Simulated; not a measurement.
**The H-GeGe-H chair monolayer under a gate**

How does the H-GeGe-H chair monolayer take up charge from its gate?

Calculated with an electronic-structure code; plane-wave DFT, PBE-D3(BJ), built-in PAW.

**1. The starting structure**

The cell holds 4 atoms: 2 H and 2 Ge. Its edges and angles: a = 3.960 Å, b = 3.960 Å, c = 38.620 Å, α = 90.0°, β = 90.0°, γ = 120.0°. Vacuum lies along c.

**2. Relaxation**

The starting cell is a guess, so the in-plane lattice and the atoms are relaxed first, with the slab cut off from its images along the normal.

The input, input.yaml:

```yaml
crystal:
  lattice:
    - [3.96, 0.0, 0.0]
    - [-1.98, 3.429460599, 0.0]
    - [0.0, 0.0, 38.6199999984]
  atoms:
    - { symbol: H, position: [0.6666666667, 0.3333333333, 0.4505437597] }
    - { symbol: Ge, position: [0.6666666667, 0.3333333333, 0.4896426722] }
    - { symbol: Ge, position: [0.3333333333, 0.6666666667, 0.5103573278] }
    - { symbol: H, position: [0.3333333333, 0.6666666667, 0.5494562403] }
  periodic: [true, true, false]
kpoints:
  mp_grid: { grid: [12, 12, 1] }
hamiltonian:
  xc: pbe
  dispersion: d3bj
scf:
  occupations: { method: fermi_dirac, width: 0.05 }
  convergence: { dr2_threshold: 1.0e-09 }
relax:
  f_tol: 0.004
  max_steps: 90
  cell: {}
output:
  write_potential: true
  write_density: true
  volumetric_format: npy
```

On the command line:

```bash
dft run input.yaml --threads 4 --pin off --max-ram 8192MiB --backend cpu --events-out ev --progress --plain --runs-dir out
```

Numbers of over 12 decimals in the logs are rounded to 6 here.

The log of the run:

```text
Warning: relax.cell: scf.convergence.dr2_threshold = 1e-9 eV is looser than the 2.09432417188e-10 eV advised for a relaxation that steers and ends on the stress (1e-10 eV for each atom of the cell: 4, times the square of relax.cell.stress_2d_tol = 0.05 N/m over 13.8 Å (the atoms' height at the walk's start and 5 Å past either face), 3.618e-2 GPa, over a crystal's default 0.05). What an SCF threshold leaves in a stress goes as its square root, and in the free energy as the threshold itself, and one threshold admits the most on a small cell: [figures from the program's tests cut] Set scf.convergence.dr2_threshold to 2.09432417188e-10 eV or tighter. [rest of the remark cut]
Engine: dft, x86_64-unknown-linux-gnu
Pseudopotentials: kind: paw
Pseudopotential: H, paw, valence charge 1, recommended cutoff 420 eV (normal), H.paw
Pseudopotential: Ge, paw, valence charge 14, recommended cutoff 420 eV (normal), Ge.paw
Functional definition: PBE
  parameter kappa = 0.804
  parameter beta = 0.066725
  exchange = pbe_x(kappa = kappa, mu = beta*pi^2/3)
  correlation = pbe_c(beta = beta)
Crystal: 4 atoms, lattice volume = 524.485 Å³
Basis set: ecut = 420 eV, 10365 PW (Γ), exchange–correlation on 54×54×540 points (8 copies of the dense FFT grid, shifted against one another)
Bands: 19, of which v1, the nominal top of the filled ones, is band 15 counted from 1 (14 counted from 0)
Symmetry: 12 space group operations
Space group: P-3m1 (ITA 164), of the structure as read, at distance tolerance 8.1e-5 Å
k-points: 19 of 144
Non-local potential: H, projectors of the file, l = 0: 2, l = 1: 1
Non-local potential: Ge, projectors of the file, l = 0: 2, l = 1: 2, l = 2: 3, l = 3: 1
PAW form: soft (Blöchl's): semilocal exchange-correlation on the pseudo side does not see the compensation charge
PAW one-centre angular grid: H, 110 points (default); XC on 64 Gauss nodes
PAW one-centre angular grid: Ge, 590 points (default); XC on 64 Gauss nodes
Initial density: superposition of atomic densities (neutral atoms: chi_scale 0, normalization atom), corrected by the library's trained network
Initial wavefunctions: pseudopotential atomic-orbital guess
Functional: x = pbe(κ = 0.804, μ = 0.219515), c = pbe(β = 0.066725)
SCF iter   1: F=—  HF=-8621.599802 eV  |F-HF|=—  |Δ(HF+E_count)|=         —  Δρ=5.60e-4  dr2=5.32e-3  ethr=1.77e-3  ⟨swp⟩=8.9  Hψ=2233  notcnv=0
preconditioner: auto → Resta (q_TF=auto, 1.694 Å⁻¹)  ε∞=1.3  [insulator: Δε(μ)=1.456 eV  Ē_g=9.332 eV  σ=0.050 eV  W_gap=1.00  n_scr=20 (ndim 8)  ℏωp=5.1 eV  f_vac=0.846  D(μ)=0.00/eV (n_scr^D=0)  ε∞_Penn≈1.3  vacuum switching on, ρ_ref=6.3e-3 e/Å³]
SCF iter   2: F=—  HF=-8621.597256 eV  |F-HF|=—  |Δ(HF+E_count)|=   2.55e-3  Δρ=3.40e-4  dr2=1.00e-3  ethr=1.77e-5  ⟨swp⟩=2.8  Hψ=916  notcnv=0
SCF iter   3: F=—  HF=-8621.597788 eV  |F-HF|=—  |Δ(HF+E_count)|=   5.32e-4  Δρ=1.05e-4  dr2=1.66e-4  ethr=3.35e-6  ⟨swp⟩=2.1  Hψ=697  notcnv=0
SCF iter   4: F=—  HF=-8621.598199 eV  |F-HF|=—  |Δ(HF+E_count)|=   4.11e-4  Δρ=4.03e-5  dr2=9.34e-6  ethr=5.52e-7  ⟨swp⟩=3.4  Hψ=755  notcnv=0
SCF iter   5: F=—  HF=-8621.598156 eV  |F-HF|=—  |Δ(HF+E_count)|=   4.34e-5  Δρ=7.14e-6  dr2=1.32e-7  ethr=3.11e-8  ⟨swp⟩=2.1  Hψ=691  notcnv=0
SCF iter   6: F=—  HF=-8621.598160 eV  |F-HF|=—  |Δ(HF+E_count)|=   4.41e-6  Δρ=1.66e-6  dr2=1.35e-8  ethr=4.39e-10  ⟨swp⟩=3.0  Hψ=762  notcnv=0
SCF iter   7: F=-8621.598160 eV  HF=-8621.598160 eV  |F-HF|=8.54e-9  |Δ(HF+E_count)|=   1.05e-7  Δρ=2.56e-7  dr2=2.89e-10  ethr=3.33e-12  ⟨swp⟩=9.7  Hψ=2894  notcnv=0
SCF 1 converged in 7 iterations: F = -8621.598160 eV  dr2 = 2.89e-10
  greatest PAW one-centre occupation: 0.998 electrons in one spin orbital (limit 2), on the Ge atom at site 2 (counted from 0), in its partial waves of l = 2
relax step   1: F+E_penalty+E_count = -8621.59816026 eV  Δ(F+E_penalty+E_count) = +0.000e0 eV  max|allowed force component| = 7.320e-1 eV/Å  Δτ_max = 0.0000 Å  P = +1.108 N/m  Ω = 524.485 Å³  fix = [c, alpha, beta]  reactions: c +0.000 N/m  (7 SCF iters, accepted)
Crystal: 4 atoms, lattice volume = 536.870 Å³
Basis set: ecut = 420 eV, 10569 PW (Γ), exchange–correlation on 54×54×540 points (8 copies of the dense FFT grid, shifted against one another)
Initial density: handed on by an earlier stage of this run
Initial wavefunctions: those handed on with the density
iter 1 solved again at ethr=2.24e-5 eV; its pass at ethr=3.10e-3 eV (dr2=6.72e-3 eV) is discarded
SCF iter   1: F=—  HF=-8621.637716 eV  |F-HF|=—  |Δ(HF+E_count)|=         —  Δρ=1.15e-3  dr2=6.75e-3  ethr=2.24e-5  ⟨swp⟩=2.1  Hψ=2332  notcnv=0
preconditioner: auto → Resta (q_TF=auto, 1.687 Å⁻¹)  ε∞=1.3  [insulator: Δε(μ)=1.232 eV  Ē_g=9.213 eV  σ=0.050 eV  W_gap=1.00  n_scr=20 (ndim 8)  ℏωp=5.1 eV  f_vac=0.850  D(μ)=0.00/eV (n_scr^D=0)  ε∞_Penn≈1.3  vacuum switching on, ρ_ref=6.2e-3 e/Å³]
SCF iter   2: F=—  HF=-8621.635918 eV  |F-HF|=—  |Δ(HF+E_count)|=   1.80e-3  Δρ=6.11e-4  dr2=1.16e-3  ethr=2.24e-5  ⟨swp⟩=2.1  Hψ=497  notcnv=0
SCF iter   3: F=—  HF=-8621.635679 eV  |F-HF|=—  |Δ(HF+E_count)|=   2.38e-4  Δρ=1.01e-4  dr2=8.56e-5  ethr=3.86e-6  ⟨swp⟩=3.0  Hψ=718  notcnv=0
SCF iter   4: F=—  HF=-8621.635555 eV  |F-HF|=—  |Δ(HF+E_count)|=   1.24e-4  Δρ=2.38e-5  dr2=1.84e-6  ethr=2.85e-7  ⟨swp⟩=2.4  Hψ=660  notcnv=0
SCF iter   5: F=—  HF=-8621.635559 eV  |F-HF|=—  |Δ(HF+E_count)|=   3.94e-6  Δρ=8.59e-6  dr2=2.07e-7  ethr=6.13e-9  ⟨swp⟩=2.5  Hψ=667  notcnv=0
SCF iter   6: F=—  HF=-8621.635560 eV  |F-HF|=—  |Δ(HF+E_count)|=   6.91e-7  Δρ=1.17e-6  dr2=6.41e-9  ethr=6.91e-10  ⟨swp⟩=2.3  Hψ=659  notcnv=0
SCF iter   7: F=-8621.635560 eV  HF=-8621.635560 eV  |F-HF|=2.70e-9  |Δ(HF+E_count)|=   1.14e-8  Δρ=1.57e-7  dr2=2.46e-10  ethr=3.33e-12  ⟨swp⟩=10.5  Hψ=2463  notcnv=0
SCF 2 converged in 7 iterations: F = -8621.635560 eV  dr2 = 2.46e-10
relax step   2: F+E_penalty+E_count = -8621.63555978 eV  Δ(F+E_penalty+E_count) = -3.740e-2 eV  max|allowed force component| = 1.915e-1 eV/Å  Δτ_max = 0.0321 Å  P = +0.679 N/m  Ω = 536.870 Å³  energy of the carried Pulay correction = -8.024e-4 eV  fix = [c, alpha, beta]  reactions: c +0.000 N/m  (7 SCF iters, accepted)
Crystal: 4 atoms, lattice volume = 546.855 Å³
Basis set: ecut = 420 eV, 10713 PW (Γ), exchange–correlation on 54×54×540 points (8 copies of the dense FFT grid, shifted against one another)
iter 1 solved again at ethr=2.12e-5 eV; its pass at ethr=3.10e-3 eV (dr2=6.36e-3 eV) is discarded
SCF iter   1: F=—  HF=-8621.643153 eV  |F-HF|=—  |Δ(HF+E_count)|=         —  Δρ=1.13e-3  dr2=6.27e-3  ethr=2.12e-5  ⟨swp⟩=1.8  Hψ=2297  notcnv=0
preconditioner: auto → Resta (q_TF=auto, 1.682 Å⁻¹)  ε∞=1.3  [insulator: Δε(μ)=1.102 eV  Ē_g=9.081 eV  σ=0.050 eV  W_gap=1.00  n_scr=20 (ndim 8)  ℏωp=5.0 eV  f_vac=0.848  D(μ)=0.00/eV (n_scr^D=0)  ε∞_Penn≈1.3  vacuum switching on, ρ_ref=6.0e-3 e/Å³]
SCF iter   2: F=—  HF=-8621.641604 eV  |F-HF|=—  |Δ(HF+E_count)|=   1.55e-3  Δρ=4.59e-4  dr2=7.59e-4  ethr=2.09e-5  ⟨swp⟩=2.4  Hψ=465  notcnv=0
SCF iter   3: F=—  HF=-8621.641523 eV  |F-HF|=—  |Δ(HF+E_count)|=   8.16e-5  Δρ=1.08e-4  dr2=3.88e-5  ethr=2.53e-6  ⟨swp⟩=3.3  Hψ=732  notcnv=0
SCF iter   4: F=—  HF=-8621.641426 eV  |F-HF|=—  |Δ(HF+E_count)|=   9.64e-5  Δρ=3.00e-5  dr2=2.61e-6  ethr=1.29e-7  ⟨swp⟩=2.2  Hψ=669  notcnv=0
SCF iter   5: F=—  HF=-8621.641430 eV  |F-HF|=—  |Δ(HF+E_count)|=   3.24e-6  Δρ=4.91e-6  dr2=1.21e-7  ethr=8.71e-9  ⟨swp⟩=2.4  Hψ=681  notcnv=0
SCF iter   6: F=—  HF=-8621.641430 eV  |F-HF|=—  |Δ(HF+E_count)|=   1.36e-7  Δρ=1.33e-6  dr2=8.71e-9  ethr=4.02e-10  ⟨swp⟩=2.2  Hψ=659  notcnv=0
SCF iter   7: F=-8621.641430 eV  HF=-8621.641430 eV  |F-HF|=8.44e-9  |Δ(HF+E_count)|=   7.60e-8  Δρ=1.72e-7  dr2=1.70e-10  ethr=3.33e-12  ⟨swp⟩=10.1  Hψ=2323  notcnv=0
SCF 3 converged in 7 iterations: F = -8621.641430 eV  dr2 = 1.70e-10
relax step   3: F+E_penalty+E_count = -8621.64142980 eV  Δ(F+E_penalty+E_count) = -5.870e-3 eV  max|allowed force component| = 7.953e-2 eV/Å  Δτ_max = 0.0302 Å  P = -0.123 N/m  Ω = 546.855 Å³  energy of the carried Pulay correction = -1.436e-3 eV  fix = [c, alpha, beta]  reactions: c +0.000 N/m  (7 SCF iters, accepted)
[...]
relax step   4: F+E_penalty+E_count = -8621.64309324 eV  Δ(F+E_penalty+E_count) = -1.663e-3 eV  max|allowed force component| = 9.263e-3 eV/Å  Δτ_max = 0.0137 Å  P = +0.000 N/m  Ω = 546.590 Å³  energy of the carried Pulay correction = -1.419e-3 eV  fix = [c, alpha, beta]  reactions: c +0.000 N/m  (7 SCF iters, accepted)
[...]
relax step   5: F+E_penalty+E_count = -8621.64310238 eV  Δ(F+E_penalty+E_count) = -9.146e-6 eV  max|allowed force component| = 1.714e-3 eV/Å  Δτ_max = 0.0004 Å  P = +0.003 N/m  Ω = 546.519 Å³  energy of the carried Pulay correction = -1.415e-3 eV  fix = [c, alpha, beta]  reactions: c +0.000 N/m  (4 SCF iters, accepted)
Basis set: ecut = 420 eV, 10713 PW (Γ), exchange–correlation on 60×60×540 points (8 copies of the dense FFT grid, shifted against one another)
Initial wavefunctions: pseudopotential atomic-orbital guess (no wavefunctions were taken with the density)
iter 1 solved again at ethr=6.12e-7 eV; its pass at ethr=3.10e-3 eV (dr2=1.84e-4 eV) is discarded
SCF iter   1: F=—  HF=-8621.613459 eV  |F-HF|=—  |Δ(HF+E_count)|=         —  Δρ=3.88e-4  dr2=3.58e-5  ethr=6.12e-7  ⟨swp⟩=4.2  Hψ=3467  notcnv=0
preconditioner: auto → Resta (q_TF=auto, 1.682 Å⁻¹)  ε∞=1.3  [insulator: Δε(μ)=1.104 eV  Ē_g=9.103 eV  σ=0.050 eV  W_gap=1.00  n_scr=20 (ndim 8)  ℏωp=5.0 eV  f_vac=0.847  D(μ)=0.00/eV (n_scr^D=0)  ε∞_Penn≈1.3  vacuum switching on, ρ_ref=6.0e-3 e/Å³]
SCF iter   2: F=—  HF=-8621.632731 eV  |F-HF|=—  |Δ(HF+E_count)|=   1.93e-2  Δρ=1.94e-4  dr2=6.99e-6  ethr=1.19e-7  ⟨swp⟩=2.8  Hψ=571  notcnv=0
SCF iter   3: F=—  HF=-8621.640758 eV  |F-HF|=—  |Δ(HF+E_count)|=   8.03e-3  Δρ=9.28e-5  dr2=2.95e-6  ethr=2.33e-8  ⟨swp⟩=3.0  Hψ=580  notcnv=0
SCF iter   4: F=—  HF=-8621.644502 eV  |F-HF|=—  |Δ(HF+E_count)|=   3.74e-3  Δρ=1.17e-5  dr2=2.15e-7  ethr=9.85e-9  ⟨swp⟩=3.2  Hψ=587  notcnv=0
SCF iter   5: F=—  HF=-8621.644637 eV  |F-HF|=—  |Δ(HF+E_count)|=   1.35e-4  Δρ=1.58e-6  dr2=8.15e-9  ethr=7.18e-10  ⟨swp⟩=3.1  Hψ=744  notcnv=0
SCF iter   6: F=-8621.644643 eV  HF=-8621.644643 eV  |F-HF|=2.38e-7  |Δ(HF+E_count)|=   5.32e-6  Δρ=3.46e-7  dr2=4.59e-10  ethr=3.33e-12  ⟨swp⟩=19.6  Hψ=3256  notcnv=0
SCF 6 converged in 6 iterations: F = -8621.644643 eV  dr2 = 4.59e-10
relax step   6: F+E_penalty+E_count = -8621.64464274 eV  Δ(F+E_penalty+E_count) = -1.540e-3 eV  max|allowed force component| = 2.177e-3 eV/Å  Δτ_max = 0.0000 Å  P = +0.012 N/m  Ω = 546.519 Å³  fix = [c, alpha, beta]  reactions: c +0.000 N/m  stress off target by 1.23e-2 N/m on what of the cell is left free  SCF on the basis re-selected at this cell (its energy is not comparable with the rows above)  (6 SCF iters)
basis re-selected at this cell: Δ(F+E_penalty+E_count) = -1.540e-3 eV, ΔP = +0.010 N/m vs the last step (what re-selecting the basis moved, of the pressure what is left beyond the Pulay correction that the steps carried, after the strain that the cell walked since its last selection, with what the two solves' SCF thresholds leave and, on support functions, any second-order correction that the steps lacked; it is no measure of the basis error at this ecutwfc). The dense FFT grid was sized anew with the basis: this SCF ran on 30×30×270 points, the steps before it on 27×27×270, so part of this shift can come from that change (see relax.cell in the input reference). [rest of the remark cut]
WARN: The output density's exchange-correlation potential varies sharply where the density is thin. Do not read a vacuum level from v_tot or v_xc, or from such a field of the output density. On a cell that repeats whose density bears no net charge and no dipole along the vacuum's axis use v_es (v_loc + v_h of the components); under efield.dipole_correction with no amplitude use v_es + v_field, which holds any externa [...]
SCF converged after 6 iterations
Free energy (F): -8621.644643 eV
Harris-Foulkes:  -8621.644643 eV  (|F-HF|=2.38e-7)
Internal energy: -8621.644642 eV  (E = F + TS)
E sigma→0 (E₀):  -8621.644643 eV
Entropy (-TS):   -0.000000 eV (-0.000 meV/atom)
Fermi energy:    -4.317316 eV
--- Per-component energies (eV) ---
  E_band       = -673.084031
  E_kinetic    = 248.390252
  E_local      = -55639.810504  (includes V_loc(G=0)·N_el)
  E_nonlocal   = 841.717369
  E_hartree    = 27328.822908
  E_xc         = -167.915809
  E_vxc        = -150.790994  (∫ρ·V_xc dr)
  E_paw        = -4042.456186  (= ΣΔE_a)
  E_vpaw       = -630.235251  (= ΣTr[D̂ρ^β])
  E_aug_tail   = -0.002005  (compensation charges beyond the density's cutoff)
  E_ewald      = 22809.945743
  E_disp       = -0.336408  (pairwise vdW)
  E_smearing   = -0.000000  (= −TS)
  E_closure    = -0.000000  (closes the sum)
  Σ components = -8621.644643   (vs F -8621.644643, Δ=0.00e0)
--- Forces (eV/Å), atoms counted from 1 ---
  atom   1  H      0.00000000     0.00000000     0.00183521
  atom   2  Ge    -0.00000000     0.00000000    -0.00217673
  atom   3  Ge     0.00000000    -0.00000000     0.00217673
  atom   4  H      0.00000000    -0.00000000    -0.00183521
  max |Σ_I F_I| component: 1.85e-17 eV/Å
--- 2D stress c σ (N/m, compression-positive) ---
        0.012323      -0.000000      -0.000000
        0.000000       0.012323      -0.000000
       -0.000000      -0.000000       0.000000
  P = ½ c Tr σ = 0.0123 N/m
--- Band table (eV; the first three rows and the last of 19) ---
  k-point 0: bands = [... 11 lower, -11.1336, -7.3954, -4.8938, -4.8938, -3.7816, -1.1172, -0.7431, -0.7431]
  k-point 1: bands = [... 11 lower, -11.1376, -7.3995, -5.7719, -5.0516, -2.9792, -1.0487, -0.9470, -0.4717]
  k-point 2: bands = [... 11 lower, -11.1789, -7.4252, -6.9063, -5.4137, -2.4462, -0.8797, -0.7391, 0.0840]
  k-point 18: bands = [... 11 lower, -13.3192, -8.1511, -7.9586, -7.9586, -0.5701, -0.3394, -0.3394, 1.9588]
  the weakly bound empty levels are not read free of the cell's end (no_gap_told)
--- Relaxed structure (5 steps of the walk, 5 accepted, 1 SCFs on fresh bases) ---
  F+E_penalty+E_count = -8621.64464274 eV   max|allowed force component| = 2.177e-3 eV/Å   (the final SCF, on the basis selected at the relaxed cell)
  cell:  # Å, volume = 546.5194 Å³
    - [4.042326, 0.0, 0]
    - [-2.021163, 3.500757, 0]
    - [0, 0, 38.6199999984]
  atoms:
    - { symbol: H, position: [0.666667, 0.333333, 0.450249] }
    - { symbol: Ge, position: [0.666667, 0.333333, 0.490392] }
    - { symbol: Ge, position: [0.333333, 0.666667, 0.509608] }
    - { symbol: H, position: [0.333333, 0.666667, 0.549751] }
```

The job ended after 54 s (4 threads of AMD EPYC (Zen 3), shared host; peak memory 0.94 GiB; 2.6 min of CPU time).

The steps of the relaxation:

```csv
step,energy less that of the first step (eV),largest force component (eV/Å),volume (Å³)
1,0.0000,0.7320,524.49
2,-0.0374,0.1915,536.87
3,-0.0433,0.0795,546.85
4,-0.0449,0.0093,546.59
5,-0.0449,0.0017,546.52
6*,-0.0465,0.0022,546.52
```

Relaxation steps marked * repeat the geometry before them on a plane-wave basis chosen anew for their cell, so energy and pressure can jump there.

The run keeps the 12 symmetry operations that it works with, so distortions that break them were not tested.

```csv
cell as run,before,after,change
a (Å),3.960,4.042,+2.1 %
b (Å),3.960,4.042,+2.1 %
```

The atoms that moved most (Å, along periodic axes as changes of fractional coordinates times the final cell, across vacuum about the mean position):

```csv
atom,dx,dy,dz,length
Ge3,0.000,0.000,-0.029,0.029
Ge2,0.000,0.000,0.029,0.029
H4,0.000,0.000,0.011,0.011
H1,0.000,0.000,-0.011,0.011
```

Final coordinates:

```xyz
4
Lattice="4.0423 0.0000 0.0000 -2.0212 3.5008 0.0000 0.0000 0.0000 38.6200" Properties=species:S:1:pos:R:3
H     2.0212    1.1669   17.3886
Ge    2.0212    1.1669   18.9389
Ge    0.0000    2.3338   19.6811
H     0.0000    2.3338   21.2314
```

The lattice constant a goes from 3.960 to 4.042 Å.

(Part 1 of 4 ends here.)

[Logs are printed without paths, hosts, clocks, repeated set-up lines and the standing remarks that a program may print on its own settings, such as how far it seeks lower states.]

[Hosts, paths, dates, database ids (printed as entryN), source tags and the programs' standing remarks are cut or masked in the printed files.]

[Maps of the electrostatic potential energy from the program leave out the sawtooth potential of an applied field or a dipole correction, so their vacuum need not be flat; planar profiles and work functions include it.]
